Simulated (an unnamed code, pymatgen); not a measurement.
# Mg2V2Bi: calculated diffraction lines

```cif
data_sample
_cell_length_a 4.13838
_cell_length_b 4.13838
_cell_length_c 12.13754
_cell_angle_alpha 90.0000
_cell_angle_beta 90.0000
_cell_angle_gamma 90.0000
_space_group_name_H-M_alt 'I4/mmm'
_space_group_IT_number 139
loop_
_space_group_symop_operation_xyz
  'x,y,z'
  '-x,-y,-z'
  '-y,x,z'
  'y,-x,-z'
  '-x,-y,z'
  'x,y,-z'
  'y,-x,z'
  '-y,x,-z'
  'x,-y,-z'
  '-x,y,z'
  '-y,-x,-z'
  'y,x,z'
  '-x,y,-z'
  'x,-y,z'
  'y,x,-z'
  '-y,-x,z'
  'x+1/2,y+1/2,z+1/2'
  '-x+1/2,-y+1/2,-z+1/2'
  '-y+1/2,x+1/2,z+1/2'
  'y+1/2,-x+1/2,-z+1/2'
  '-x+1/2,-y+1/2,z+1/2'
  'x+1/2,y+1/2,-z+1/2'
  'y+1/2,-x+1/2,z+1/2'
  '-y+1/2,x+1/2,-z+1/2'
  'x+1/2,-y+1/2,-z+1/2'
  '-x+1/2,y+1/2,z+1/2'
  '-y+1/2,-x+1/2,-z+1/2'
  'y+1/2,x+1/2,z+1/2'
  '-x+1/2,y+1/2,-z+1/2'
  'x+1/2,-y+1/2,z+1/2'
  'y+1/2,x+1/2,-z+1/2'
  '-y+1/2,-x+1/2,z+1/2'
loop_
_atom_site_label
_atom_site_type_symbol
_atom_site_fract_x
_atom_site_fract_y
_atom_site_fract_z
_atom_site_occupancy
  Bi1 Bi 0.000000 0.000000 0.000000 1
  V1 V 0.500000 0.500000 0.07155 1
  Mg1 Mg 0.500000 0.000000 0.250000 1
```

The structure is made up (other elements in a known structure type) and was relaxed with DFT (PBEsol) in that symmetry; it need not be stable.

Predict the lines for X-rays of λ = 0.1173 Å, 0° to 5° (lines of intensity 2 or more), with isotropic B of 0.21 Å² (Bi), 0.35 Å² (V) and 0.45 Å² (Mg).

```
2θ (°)   d (Å)      I  hkl
 1.107  6.0688   78.6  002
 1.716  3.9170   31.2  101
 2.215  3.0344   19.1  004
 2.297  2.9263   41.4  110
 2.323  2.8930   41.5  103
 2.550  2.6359  100.0  112
 3.191  2.1064   10.1  114
 3.210  2.0939   38.7  105
 3.248  2.0692   32.7  200
 3.432  1.9585   21.3  202
 3.674  1.8296   11.3  211
 3.932  1.7095   17.2  204
 3.994  1.6830   20.9  213
 4.040  1.6640    8.6  116
 4.203  1.5992   23.1  107
 4.568  1.4718   28.3  215
 4.595  1.4631   11.8  220
 4.726  1.4224    8.6  222
 4.905  1.3706    2.8  301
```

The strongest lines are 112 at 2.55°, 002 at 1.11° and 103 at 2.32°. These are simulated lines (pymatgen; kinematic powder X-ray diffraction, neutral independent atoms without anomalous dispersion, Lorentz-polarisation factor of an unpolarised beam without monochromator).

Intensity goes as |F|² × multiplicity × Lorentz-polarisation factor, with F = Σ f exp(−B s²) × Σ exp 2πi(hx + ky + lz) over the elements, s = sin θ/λ (f in electrons):

| hkl | s (Å⁻¹) | Bi: f·T × phase sum | V: f·T × phase sum | Mg: f·T × phase sum | abs F | m | LP | I |
| --- | --- | --- | --- | --- | --- | --- | --- | --- |
| 112 | 0.190 | 70.55 × (2.00) | 17.13 × (2.49) | 8.74 × (4.00) | 218.7 | 8 | 4036.5 | 100.0 |
| 114 | 0.237 | 66.42 × (2.00) | 15.51 × (-0.90) | 8.02 × (-4.00) | 86.8 | 8 | 2576.8 | 10.1 |
| 110 | 0.171 | 72.19 × (2.00) | 17.79 × (4.00) | 9.05 × (-4.00) | 179.3 | 4 | 4975.2 | 41.4 |

For 112, |F| is 89 % of what all atoms in phase would give; for 114 it is 38 %.

Give the powder pattern for neutrons of λ = 2.52 Å, 2θ from 5° to 90° (lines of intensity 1 or more; no thermal factor).

```tsv
2θ (°)	d (Å)	I	hkl
23.966	6.0688	2.4	002
37.529	3.9170	49.2	101
49.069	3.0344	34.2	004
51.009	2.9263	1.5	110
51.638	2.8930	25.2	103
57.113	2.6359	100.0	112
73.992	2.0939	12.7	105
75.025	2.0692	33.1	200
80.085	1.9585	1.3	202
87.051	1.8296	28.1	211
```

The strongest lines are 112 at 57.11°, 101 at 37.53° and 004 at 49.07°. Calculated with pymatgen: kinematic powder neutron diffraction, constant wavelength, bound coherent scattering lengths of natural elements, Lorentz factor 1/(sin² θ cos θ), nuclear scattering alone.

Scattering powers: Bi Z = 83, b = 8.532 fm, V Z = 23, b = -0.3824 fm and Mg Z = 12, b = 5.375 fm. V scatters neutrons with a negative length.

Among the lines of one family that both lists hold, without thermal factors and against the in-phase sum, |F| of 004 gains most on going from X-rays to neutrons (I = 19.1 with X-rays, 34.2 with neutrons) and that of 110 loses most (41.4 and 1.5); the two scales and wavelengths differ, so compare d, not 2θ.

What the underlying runs cost (Mg2V2Bi), all on 4 threads of Intel Xeon 6975P-C (Granite Rapids), shared host:

| program | run | level | atoms | k-mesh | cutoff | wall time |
| --- | --- | --- | --- | --- | --- | --- |
| pymatgen | X-ray powder pattern | – | – | – | – | 1.2 s |
| pymatgen | neutron powder pattern | – | – | – | – | 1 s |
| unnamed code | cell relaxation | PBEsol, spin-polarised | 5 | 9×9×9 | 420 eV | 1.8 min |

[Logs are printed without paths, hosts, clocks, repeated set-up lines and the standing remarks that a program may print on its own settings, such as how far it seeks lower states.]

[A formula made up here can match a known compound.]
